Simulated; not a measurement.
**Electron–phonon scattering in SnPt3 (Pm-3m)**

How good a conductor is SnPt3 (Pm-3m) when only phonons scatter, and how much computing does the answer need?

Program: an electronic-structure code. Level of theory: DFT PBEsol, scalar-relativistic, plane waves, PAW. Results are calculated unless marked as measured.

### 1. Starting point

It takes space group Pm-3m (No. 221, cubic). Conventional cell: a = 4.000 Å, b = 4.000 Å, c = 4.000 Å, α = 90.00°, β = 90.00°, γ = 90.00°. Nearest to Sn lie 12 Pt at 2.83 Å. Nearest to Pt lie 4 Sn at 2.83 Å and 8 Pt at 2.83 Å. Farther neighbours are not listed.

### 2. Relaxation

The structure is brought to rest under this functional.

Input file input.yaml:

```yaml
crystal:
  lattice:
    - [4.0, 0.0, 0.0]
    - [0.0, 4.0, 0.0]
    - [0.0, 0.0, 4.0]
  atoms:
    - { symbol: Sn, position: [0.0, 0.0, 0.0] }
    - { symbol: Pt, position: [0.0, 0.5, 0.5] }
    - { symbol: Pt, position: [0.5, 0.0, 0.5] }
    - { symbol: Pt, position: [0.5, 0.5, 0.0] }
kpoints:
  mp_grid: { grid: [8, 8, 8] }
hamiltonian:
  xc: pbesol
scf:
  occupations: { method: gaussian, width: 0.1 }
output:
  forces: true
  stress: true
  eigenvalues: true
  write_density: true
  write_potential: true
  elf: true
  volumetric_format: npy
relax:
  adjacent_minimum: "off"
  f_tol: 0.005
  max_steps: 80
  cell: { stress_tol: 0.05 }
```

Started as:

```
$ dft run input.yaml --threads 4 --pin off --max-ram 10240MiB --backend cpu --events-out ev --progress --plain --runs-dir out
```

Numbers of over 12 decimals in the logs are rounded to 6 here.

The program printed:

```text
Engine: dft, aarch64-unknown-linux-gnu
Pseudopotentials: kind: paw
Pseudopotential: Sn, paw, valence charge 14, recommended cutoff 420 eV (normal), Sn.paw
Pseudopotential: Pt, paw, valence charge 18, recommended cutoff 420 eV (normal), Pt.paw
Functional definition: PBEsol
  exchange = pbesol_x
  correlation = pbesol_c
Crystal: 4 atoms, lattice volume = 64.000 Å³
Basis set: ecut = 420 eV, 1237 PW (Γ), exchange–correlation on 54×54×54 points (8 copies of the dense FFT grid, shifted against one another)
Bands: 41, of which v1, the nominal top of the filled ones, is band 34 counted from 1 (33 counted from 0)
Symmetry: 48 space group operations
Space group: Pm-3m (ITA 221), of the structure as read, at distance tolerance 4.0e-5 Å
k-points: 35 of 512
Non-local potential: Sn, projectors of the file, l = 0: 2, l = 1: 2, l = 2: 2, l = 3: 2
Non-local potential: Pt, projectors of the file, l = 0: 3, l = 1: 2, l = 2: 2, l = 3: 1
PAW form: soft (Blöchl's): semilocal exchange-correlation on the pseudo side does not see the compensation charge
PAW frozen core: Sn, regenerated for the run's functional, and the local potential with it (the file was generated under x = pbe(κ = 0.804, μ = 0.219515), c = pbe(β = 0.066725))
PAW frozen core: Pt, regenerated for the run's functional, and the local potential with it (the file was generated under x = pbe(κ = 0.804, μ = 0.219515), c = pbe(β = 0.066725))
PAW one-centre angular grid: Sn, 590 points (default); XC on 64 Gauss nodes
PAW one-centre angular grid: Pt, 590 points (default); XC on 64 Gauss nodes
Initial density: superposition of atomic densities (neutral atoms: chi_scale 0, normalization atom), corrected by the library's trained network
Initial wavefunctions: pseudopotential atomic-orbital guess
Functional: x = pbesol(κ = 0.804, μ = 0.123457), c = pbesol(β = 0.046)
SCF iter   1: F=—  HF=-43102.821291 eV  |F-HF|=—  |Δ(HF+E_count)|=         —  Δρ=4.98e-3  dr2=1.05e-2  ethr=1.77e-3  ⟨swp⟩=6.1  Hψ=5425  notcnv=0  defer=1
preconditioner: auto → Kerker (q_TF=auto, 2.756 Å⁻¹)  [metal: Δε(μ)=0.094 eV  Ē_g=12.821 eV  σ=0.100 eV  W_gap=0.48  n_scr=26 (ndim 8)  ℏωp=30.8 eV  f_vac=0.000  D(μ)=1.14/eV (n_scr^D=6)]
SCF iter   2: F=—  HF=-43102.819159 eV  |F-HF|=—  |Δ(HF+E_count)|=   2.13e-3  Δρ=2.59e-3  dr2=2.81e-3  ethr=1.54e-5  ⟨swp⟩=2.7  Hψ=2489  notcnv=0  defer=1
SCF iter   3: F=—  HF=-43102.818522 eV  |F-HF|=—  |Δ(HF+E_count)|=   6.37e-4  Δρ=4.96e-4  dr2=2.10e-4  ethr=4.14e-6  ⟨swp⟩=2.1  Hψ=1954  notcnv=0  defer=3
SCF iter   4: F=—  HF=-43102.818479 eV  |F-HF|=—  |Δ(HF+E_count)|=   4.28e-5  Δρ=1.29e-4  dr2=2.48e-5  ethr=3.09e-7  ⟨swp⟩=2.2  Hψ=1739  notcnv=0  defer=3
SCF iter   5: F=—  HF=-43102.818490 eV  |F-HF|=—  |Δ(HF+E_count)|=   1.07e-5  Δρ=3.92e-5  dr2=1.87e-6  ethr=3.65e-8  ⟨swp⟩=2.1  Hψ=1807  notcnv=0  defer=3
SCF iter   6: F=-43102.818489 eV  HF=-43102.818489 eV  |F-HF|=1.59e-8  |Δ(HF+E_count)|=   6.07e-7  Δρ=7.67e-6  dr2=3.81e-8  ethr=1.47e-10  ⟨swp⟩=10.8  Hψ=10318  notcnv=0
SCF 1 converged in 6 iterations: F = -43102.818489 eV  dr2 = 3.81e-8
  greatest PAW one-centre occupation: 1.000 electrons in one spin orbital (limit 2), on the Pt atom at site 1 (counted from 0), in its partial waves of l = 0
relax step   1: F+E_penalty+E_count = -43102.81848890 eV  Δ(F+E_penalty+E_count) = +0.000e0 eV  max|allowed force component| = 4.065e-29 eV/Å  Δτ_max = 0.0000 Å  P = +1.072 GPa  Ω = 64.000 Å³  (6 SCF iters, dr2 threshold 1.00e-7 eV, accepted)
Crystal: 4 atoms, lattice volume = 64.971 Å³
Basis set: ecut = 420 eV, 1309 PW (Γ), exchange–correlation on 54×54×54 points (8 copies of the dense FFT grid, shifted against one another)
Initial density: handed on by an earlier stage of this run
Initial wavefunctions: those handed on with the density
iter 1 solved again at ethr=1.84e-6 eV; its pass at ethr=3.10e-3 eV (dr2=1.25e-3 eV) is discarded
SCF iter   1: F=—  HF=-43102.814260 eV  |F-HF|=—  |Δ(HF+E_count)|=         —  Δρ=1.31e-3  dr2=1.39e-3  ethr=1.84e-6  ⟨swp⟩=1.3  Hψ=6268  notcnv=0
preconditioner: auto → Kerker (q_TF=auto, 2.749 Å⁻¹)  [metal: Δε(μ)=0.076 eV  Ē_g=12.711 eV  σ=0.100 eV  W_gap=0.39  n_scr=26 (ndim 8)  ℏωp=30.6 eV  f_vac=0.000  D(μ)=1.12/eV (n_scr^D=6)]
SCF iter   2: F=—  HF=-43102.814040 eV  |F-HF|=—  |Δ(HF+E_count)|=   2.20e-4  Δρ=7.38e-4  dr2=4.61e-4  ethr=1.84e-6  ⟨swp⟩=1.0  Hψ=1435  notcnv=0
SCF iter   3: F=—  HF=-43102.813932 eV  |F-HF|=—  |Δ(HF+E_count)|=   1.09e-4  Δρ=1.17e-4  dr2=1.53e-5  ethr=6.78e-7  ⟨swp⟩=2.0  Hψ=1832  notcnv=0
SCF iter   4: F=—  HF=-43102.813961 eV  |F-HF|=—  |Δ(HF+E_count)|=   2.91e-5  Δρ=3.28e-5  dr2=1.32e-6  ethr=2.26e-8  ⟨swp⟩=2.6  Hψ=2306  notcnv=0
iter 5 did not close the SCF: its close was put off for the readings that it lacked (scf_convergence_deferred on its scf_iter line)
SCF iter   5: F=-43102.813960 eV  HF=-43102.813960 eV  |F-HF|=1.62e-7  |Δ(HF+E_count)|=   4.13e-7  Δρ=1.22e-5  dr2=1.90e-7  ethr=1.94e-9  ⟨swp⟩=2.0  Hψ=1767  notcnv=0
SCF iter   6: F=-43102.813960 eV  HF=-43102.813960 eV  |F-HF|=3.51e-9  |Δ(HF+E_count)|=   6.75e-8  Δρ=3.47e-6  dr2=6.90e-9  ethr=2.80e-10  ⟨swp⟩=6.1  Hψ=8899  notcnv=0
SCF 2 converged in 6 iterations: F = -43102.813960 eV  dr2 = 6.90e-9
  greatest PAW one-centre occupation: 1.000 electrons in one spin orbital (limit 2), on the Pt atom at site 2 (counted from 0), in its partial waves of l = 0
relax step   2: F+E_penalty+E_count = -43102.81396028 eV  Δ(F+E_penalty+E_count) = +4.529e-3 eV  max|allowed force component| = 9.532e-30 eV/Å  Δτ_max = 0.0000 Å  P = -2.325 GPa  Ω = 64.971 Å³  energy of the carried Pulay correction = -5.654e-4 eV  (6 SCF iters, dr2 threshold 4.00e-7 eV, rejected (line search))
Crystal: 4 atoms, lattice volume = 64.303 Å³
iter 1 solved again at ethr=1.04e-6 eV; its pass at ethr=3.10e-3 eV (dr2=7.07e-4 eV) is discarded
SCF iter   1: F=—  HF=-43102.819424 eV  |F-HF|=—  |Δ(HF+E_count)|=         —  Δρ=8.99e-4  dr2=6.41e-4  ethr=1.04e-6  ⟨swp⟩=1.1  Hψ=6160  notcnv=0
preconditioner: auto → Kerker (q_TF=auto, 2.754 Å⁻¹)  [metal: Δε(μ)=0.086 eV  Ē_g=12.803 eV  σ=0.100 eV  W_gap=0.44  n_scr=26 (ndim 8)  ℏωp=30.7 eV  f_vac=0.000  D(μ)=1.16/eV (n_scr^D=6)]
SCF iter   2: F=—  HF=-43102.819324 eV  |F-HF|=—  |Δ(HF+E_count)|=   9.95e-5  Δρ=5.05e-4  dr2=2.11e-4  ethr=9.43e-7  ⟨swp⟩=1.0  Hψ=1435  notcnv=0
SCF iter   3: F=—  HF=-43102.819283 eV  |F-HF|=—  |Δ(HF+E_count)|=   4.10e-5  Δρ=7.91e-5  dr2=6.84e-6  ethr=3.10e-7  ⟨swp⟩=2.0  Hψ=1832  notcnv=0
SCF iter   4: F=—  HF=-43102.819295 eV  |F-HF|=—  |Δ(HF+E_count)|=   1.15e-5  Δρ=2.21e-5  dr2=5.88e-7  ethr=1.01e-8  ⟨swp⟩=2.6  Hψ=2330  notcnv=0
SCF iter   5: F=—  HF=-43102.819297 eV  |F-HF|=—  |Δ(HF+E_count)|=   1.96e-6  Δρ=7.86e-6  dr2=7.80e-8  ethr=8.64e-10  ⟨swp⟩=2.0  Hψ=1806  notcnv=0
SCF iter   6: F=—  HF=-43102.819297 eV  |F-HF|=—  |Δ(HF+E_count)|=   2.83e-8  Δρ=2.34e-6  dr2=2.98e-9  ethr=1.15e-10  ⟨swp⟩=2.0  Hψ=2113  notcnv=0
SCF iter   7: F=—  HF=-43102.819297 eV  |F-HF|=—  |Δ(HF+E_count)|=  4.73e-10  Δρ=4.97e-7  dr2=1.37e-10  ethr=4.38e-12  ⟨swp⟩=2.1  Hψ=2066  notcnv=0
SCF iter   8: F=-43102.819297 eV  HF=-43102.819297 eV  |F-HF|=0.00e0  |Δ(HF+E_count)|=  7.28e-12  Δρ=1.03e-7  dr2=7.11e-12  ethr=1.00e-12  ⟨swp⟩=5.9  Hψ=6005  notcnv=0
SCF 3 converged in 8 iterations: F = -43102.819297 eV  dr2 = 7.11e-12
  greatest PAW one-centre occupation: 1.000 electrons in one spin orbital (limit 2), on the Pt atom at site 3 (counted from 0), in its partial waves of l = 0
relax step   3: F+E_penalty+E_count = -43102.81929691 eV  Δ(F+E_penalty+E_count) = -8.080e-4 eV  max|allowed force component| = 4.076e-29 eV/Å  Δτ_max = 0.0000 Å  P = -0.024 GPa  Ω = 64.303 Å³  energy of the carried Pulay correction = -1.775e-4 eV  (8 SCF iters, accepted)
Initial wavefunctions: pseudopotential atomic-orbital guess (no wavefunctions were taken with the density)
iter 1 solved again at ethr=1.69e-8 eV; its pass at ethr=3.10e-3 eV (dr2=1.15e-5 eV) is discarded
SCF iter   1: F=—  HF=-43102.819456 eV  |F-HF|=—  |Δ(HF+E_count)|=         —  Δρ=1.25e-4  dr2=2.20e-7  ethr=1.69e-8  ⟨swp⟩=4.1  Hψ=9328  notcnv=0
preconditioner: auto → Kerker (q_TF=auto, 2.754 Å⁻¹)  [metal: Δε(μ)=0.084 eV  Ē_g=12.802 eV  σ=0.100 eV  W_gap=0.43  n_scr=26 (ndim 8)  ℏωp=30.7 eV  f_vac=0.000  D(μ)=1.14/eV (n_scr^D=6)]
SCF iter   2: F=—  HF=-43102.819474 eV  |F-HF|=—  |Δ(HF+E_count)|=   1.77e-5  Δρ=6.38e-5  dr2=5.65e-8  ethr=3.24e-10  ⟨swp⟩=1.7  Hψ=1605  notcnv=0
SCF iter   3: F=—  HF=-43102.819475 eV  |F-HF|=—  |Δ(HF+E_count)|=   1.16e-6  Δρ=8.84e-7  dr2=1.10e-10  ethr=8.31e-11  ⟨swp⟩=1.0  Hψ=1435  notcnv=0
iter 4 did not close the SCF: its close was put off for the readings that it lacked (scf_convergence_deferred on its scf_iter line)
SCF iter   4: F=-43102.819475 eV  HF=-43102.819475 eV  |F-HF|=7.28e-12  |Δ(HF+E_count)|=  1.53e-10  Δρ=1.66e-7  dr2=1.95e-11  ethr=1.00e-12  ⟨swp⟩=1.3  Hψ=1464  notcnv=0
iter 5 did not close the SCF: its close was put off for the readings that it lacked (scf_convergence_deferred on its scf_iter line)
SCF iter   5: F=-43102.819475 eV  HF=-43102.819475 eV  |F-HF|=1.46e-11  |Δ(HF+E_count)|=    0.00e0  Δρ=3.72e-8  dr2=6.35e-13  ethr=1.00e-12  ⟨swp⟩=1.0  Hψ=1435  notcnv=0
iter 6 did not close the SCF: its close was put off for the readings that it lacked (scf_convergence_deferred on its scf_iter line)
SCF iter   6: F=-43102.819475 eV  HF=-43102.819475 eV  |F-HF|=0.00e0  |Δ(HF+E_count)|=  1.46e-11  Δρ=1.09e-8  dr2=9.20e-14  ethr=1.00e-12  ⟨swp⟩=1.0  Hψ=1435  notcnv=0
iter 7 did not close the SCF: its close was put off for the readings that it lacked (scf_convergence_deferred on its scf_iter line)
SCF iter   7: F=-43102.819475 eV  HF=-43102.819475 eV  |F-HF|=7.28e-12  |Δ(HF+E_count)|=  7.28e-12  Δρ=2.66e-9  dr2=2.77e-15  ethr=1.00e-12  ⟨swp⟩=1.0  Hψ=1435  notcnv=0
SCF iter   8: F=-43102.819475 eV  HF=-43102.819475 eV  |F-HF|=7.28e-12  |Δ(HF+E_count)|=  1.46e-11  Δρ=9.02e-10  dr2=3.56e-16  ethr=1.00e-12  ⟨swp⟩=2.9  Hψ=4081  notcnv=0
SCF 4 converged in 8 iterations: F = -43102.819475 eV  dr2 = 3.56e-16
relax step   4: F+E_penalty+E_count = -43102.81947477 eV  Δ(F+E_penalty+E_count) = -1.779e-4 eV  max|allowed force component| = 7.705e-29 eV/Å  Δτ_max = 0.0000 Å  P = -0.026 GPa  Ω = 64.303 Å³  stress off target by 2.59e-2 GPa  SCF on the basis re-selected at this cell (its energy is not comparable with the rows above)  (8 SCF iters)
basis re-selected at this cell: Δ(F+E_penalty+E_count) = -1.779e-4 eV, ΔP = -0.002 GPa vs the last step (what re-selecting the basis moved, of the pressure what is left beyond the Pulay correction that the steps carried, after the strain that the cell walked since its last selection, with what the two solves' SCF thresholds leave and, on support functions, any second-order correction that the steps lacked; it is no m [...]
SCF converged after 8 iterations
Free energy (F): -43102.819475 eV
Harris-Foulkes:  -43102.819475 eV  (|F-HF|=7.28e-12)
Internal energy: -43102.813763 eV  (E = F + TS)
E sigma→0 (E₀):  -43102.816619 eV
Entropy (-TS):   -0.005712 eV (-1.428 meV/atom)
Fermi energy:    21.416103 eV
--- Per-component energies (eV) ---
  E_band       = -437.655101
  E_kinetic    = 2108.385955
  E_local      = -5192.168938  (includes V_loc(G=0)·N_el)
  E_nonlocal   = 580.954676
  E_hartree    = 2154.105776
  E_xc         = -1161.474020
  E_vxc        = -1006.238476  (∫ρ·V_xc dr)
  E_paw        = -32020.206896  (= ΣΔE_a)
  E_vpaw       = -1236.800462  (= ΣTr[D̂ρ^β])
  E_aug_tail   = 0.000592  (compensation charges beyond the density's cutoff)
  E_ewald      = -9573.556691
  E_core_change = 1.145783  (= ΣΔE_core)
  E_smearing   = -0.005712  (= −TS)
  E_closure    = -0.000000  (closes the sum)
  Σ components = -43102.819475   (vs F -43102.819475, Δ=0.00e0)
--- Forces (eV/Å), atoms counted from 1 ---
  atom   1  Sn    -0.00000000     0.00000000     0.00000000
  atom   2  Pt    -0.00000000    -0.00000000     0.00000000
  atom   3  Pt    -0.00000000     0.00000000    -0.00000000
  atom   4  Pt     0.00000000     0.00000000    -0.00000000
  max |Σ_I F_I| component: 1.79e-29 eV/Å
--- Stress (GPa, compression-positive) ---
       -0.025938       0.000000      -0.000000
        0.000000      -0.025938      -0.000000
       -0.000000      -0.000000      -0.025938
  P = ⅓ Tr σ = -0.0259 GPa (-0.259 kbar)
--- Band table (eV; the first three rows and the last of 35) ---
  k-point 0: bands = [... 30 lower, 20.1895, 20.1895, 21.0242, 21.5622, 21.5622, 21.5622, 24.3379, 27.6425, ... 3 higher]
  k-point 1: bands = [... 30 lower, 20.2103, 20.2103, 20.8548, 21.5627, 21.8686, 21.8686, 24.6558, 27.4181, ... 3 higher]
  k-point 2: bands = [... 30 lower, 19.8195, 20.0641, 20.4564, 21.5640, 22.9220, 22.9220, 24.1849, 27.5016, ... 3 higher]
  k-point 34: bands = [... 30 lower, 19.3397, 19.3397, 20.6252, 21.1097, 21.1097, 21.1097, 22.3357, 25.0377, ... 3 higher]
--- Relaxed structure (3 steps of the walk, 2 accepted, 1 SCFs on fresh bases) ---
  F+E_penalty+E_count = -43102.81947477 eV   max|allowed force component| = 7.705e-29 eV/Å   (the final SCF, on the basis selected at the relaxed cell)
  cell:  # Å, volume = 64.3031 Å³
    - [4.006305, 0, 0.0]
    - [0, 4.006305, 0.0]
    - [0, 0.0, 4.006305]
  atoms:
    - { symbol: Sn, position: [0, 0, 0.0] }
    - { symbol: Pt, position: [0, 0.500000, 0.500000] }
    - { symbol: Pt, position: [0.500000, 0, 0.500000] }
    - { symbol: Pt, position: [0.500000, 0.500000, 0] }
```

Wall time 5.3 s (4 threads of Arm Neoverse V2, shared host); peak memory 0.43 GiB; 20 s of CPU time.

Step by step:

| step | energy less that of the first step (eV) | largest force component (eV/Å) | pressure (GPa) | volume (Å³) |
| --- | --- | --- | --- | --- |
| 1 | 0.0000 | 0.0000 | 1.07 | 64.00 |
| 2 | 0.0045 | 0.0000 | -2.33 | 64.97 |
| 3 | -0.0008 | 0.0000 | -0.02 | 64.30 |
| 4* | -0.0010 | 0.0000 | -0.03 | 64.30 |

Relaxation steps marked * repeat the geometry before them on a plane-wave basis chosen anew for their cell, so energy and pressure can jump there. Relaxation step 2 was tried and not accepted.

Forces are held to the 48 operations that the run works with; a distortion that breaks them can't arise in this run.

| conventional cell, symmetrised | before | after | change |
| --- | --- | --- | --- |
| a (Å) | 4.000 | 4.006 | +0.2 % |
| b (Å) | 4.000 | 4.006 | +0.2 % |
| c (Å) | 4.000 | 4.006 | +0.2 % |
| volume (Å³/atom) | 16.00 | 16.08 | +0.5 % |

Final coordinates:

```cif
data_structure
_symmetry_space_group_name_H-M 'P 1'
_symmetry_Int_Tables_number 1
_cell_length_a 4.0063
_cell_length_b 4.0063
_cell_length_c 4.0063
_cell_angle_alpha 90.000
_cell_angle_beta 90.000
_cell_angle_gamma 90.000
_cell_volume 64.30
loop_
_atom_site_label
_atom_site_type_symbol
_atom_site_fract_x
_atom_site_fract_y
_atom_site_fract_z
_atom_site_occupancy
Sn1 Sn 0.00000 0.00000 0.00000 1
Pt2 Pt 0.00000 0.50000 0.50000 1
Pt3 Pt 0.50000 0.00000 0.50000 1
Pt4 Pt 0.50000 0.50000 0.00000 1
```

Numbers from this step:

```
pressure          : -0.02594 GPa
volume per atom   : 16.08 Å³
metallic on mesh  : yes
gap on the k-mesh : 0 eV
```

ELF in the ac plane at fractional y = 0.000, with atoms of Sn and Pt within 0.2 Å of it. It is the smooth field of the valence electrons, not physical close to the nuclei.

Ten even steps from '0' (0.00) to '9' (0.67), each cell a mean:
```
00233322233310
11333332333331
33334444444333
33344556544433
33345789864433
22346899985432
12347999996422
22347999985432
23345799875433
33344577654433
33344444444333
22333333333332
00233322233310
00233221233310
```
Columns run along a (4.0 Å), rows up along c (4.0 Å). Atoms in or near the plane, at fractional coordinates: Sn at (0.00, 0.00), Pt at (0.50, 0.50).

Electrostatic potential energy in the ac plane at fractional y = 0.000, with atoms of Sn and Pt within 0.2 Å of it. With pseudopotentials it is smooth inside the atoms' cores, unlike the true potential.

Ten even steps from '0' (-55 eV) to '9' (40 eV), each cell a mean:
```
99667888877679
87667888877667
66677777777766
67777765677777
77776422357777
88875200036788
88874100025788
88874100026788
88776311247788
77777644567777
66677777777766
76667788877666
99667888877679
99767888876689
```
Columns run along a (4.0 Å; values clipped at the 3rd and 97th percentile), rows up along c (4.0 Å). Atoms in or near the plane, at fractional coordinates: Sn at (0.00, 0.00), Pt at (0.50, 0.50).

Valence density in the ac plane at fractional y = 0.000, with atoms of Sn and Pt within 0.2 Å of it. It is the smooth field of the valence electrons, not physical close to the nuclei.

Values in e/Å³, 14 rows by 14 columns, each cell a mean:
```
12  8  2  1  0  0  0  0  0  0  0  1  4  9
 5  3  1  1  0  0  0  0  0  0  0  1  2  4
 1  1  0  0  0  0  0  0  0  0  0  0  1  1
 0  0  0  0  0  1  1  1  1  1  0  0  0  0
 0  0  0  0  1  2  4  5  4  2  1  0  0  0
 0  0  0  0  2  5  8  9  7  4  1  0  0  0
 0  0  0  1  2  6 11 12  9  5  1  0  0  0
 0  0  0  1  2  5 10 11  8  4  1  0  0  0
 0  0  0  0  1  3  5  6  5  2  1  0  0  0
 0  0  0  0  1  1  2  2  2  1  0  0  0  0
 1  1  0  0  0  0  1  1  0  0  0  0  1  1
 3  2  1  0  0  0  0  0  0  0  0  0  1  2
10  6  2  1  0  0  0  0  0  0  0  1  3  8
15 10  3  1  0  0  0  0  0  0  0  1  5 12
```
Columns run along a (4.0 Å), rows up along c (4.0 Å). Atoms in or near the plane, at fractional coordinates: Sn at (0.00, 0.00), Pt at (0.50, 0.50).

The largest force is now zero by symmetry and the largest stress component 0.026 GPa, small enough for phonons.

(Part 1 of 6 ends here.)

[Logs are printed without paths, hosts, clocks, repeated set-up lines and the standing remarks that a program may print on its own settings, such as how far it seeks lower states.]

[Hosts, paths, dates, database ids (printed as entryN), source tags and the programs' standing remarks are cut or masked in the printed files.]
